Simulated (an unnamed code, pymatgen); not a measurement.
# Diffraction from CaCr2 with the Cr site 1 moved along a free direction

Space group P6_3/mmc (no. 194), a = 4.3486 Å, c = 5.9953 Å.

| site | atom | x | y | z |
| --- | --- | --- | --- | --- |
| 4f | Cr | 2/3 | 1/3 | 0.0419 |
| 2b | Ca | 0 | 0 | 1/4 |

The structure is made up (other elements in a known structure type) and was relaxed with DFT (PBEsol) in that symmetry; it need not be stable.

Simulated with pymatgen: kinematic powder X-ray diffraction, neutral independent atoms without anomalous dispersion, Lorentz-polarisation factor of an unpolarised beam without monochromator; isotropic B of 0.41 Å² (Cr) and 0.38 Å² (Ca).

Radiation: Cu Kα (mean) X-rays, λ = 1.54184 Å; lines of intensity 0.1 or more. Sites are counted in the order of the table. The series: the Cr site 1 moved along a free direction, symmetry kept. The site goes to (0.6667, 0.3333, 0.0500); (0.6667, 0.3333, 0.0741) at the smallest and largest shift.

Line positions don't change along the series; relative intensities do.

| 2θ (°) | hkl | shift (Å) = 0 | 0.0484 | 0.0967 | 0.1934 |
| --- | --- | --- | --- | --- | --- |
| 23.62 | 100 | 2.9 | 2.9 | 2.9 | 2.9 |
| 27.98 | 101 | 16.8 | 23.6 | 31.5 | 50.1 |
| 29.80 | 002 | 10.3 | 8.1 | 5.8 | 1.9 |
| 38.38 | 102 | 89.9 | 84.0 | 77.4 | 63.0 |
| 41.53 | 110 | 100.0 | 100.0 | 100.0 | 100.0 |
| 48.34 | 200 | 0.4 | 0.4 | 0.4 | 0.4 |
| 50.83 | 201 | 2.7 | 3.8 | 5.0 | 8.0 |
| 51.79 | 103 | 18.7 | 24.2 | 29.2 | 35.9 |
| 51.95 | 112 | 10.9 | 8.5 | 6.1 | 2.0 |
| 57.83 | 202 | 22.9 | 21.4 | 19.8 | 16.1 |
| 61.91 | 004 | 3.5 | 2.2 | 1.1 | <0.1 |
| 65.58 | 210 | 0.2 | 0.2 | 0.2 | 0.2 |
| 67.23 | 104 | 0.4 | 1.1 | 2.3 | 5.8 |
| 67.65 | 211 | 1.9 | 2.8 | 3.7 | 5.8 |
| 68.46 | 203 | 7.0 | 9.1 | 10.9 | 13.4 |
| 73.68 | 212 | 19.8 | 18.5 | 17.0 | 13.9 |
| 75.78 | 300 | 12.8 | 12.8 | 12.8 | 12.8 |
| 77.32 | 114 | 9.8 | 6.1 | 3.2 | 0.1 |

Among lines that reach an intensity of 2 and stay in both lists, at shift (Å) = 0.1934 104 rises most in proportion (0.4 to 5.8) and 114 falls most (9.8 to 0.1). Each list is scaled to its own strongest line, so a change of that line moves all others; ratios of lines are what counts.

Wall times in the study that this comes from, which may hold more runs than are used here (CaCr2), all on 4 threads of Arm Neoverse V2, shared host:

| program | run | level | atoms | k-mesh | cutoff | runs | wall time |
| --- | --- | --- | --- | --- | --- | --- | --- |
| pymatgen | X-ray powder pattern | – | – | – | – | 4 | 1.2 s each |
| unnamed code | cell relaxation | PBEsol, spin-polarised | 6 | 7×7×4 | 420 eV | 1 | 38 s |

[A formula made up here can match a known compound.]
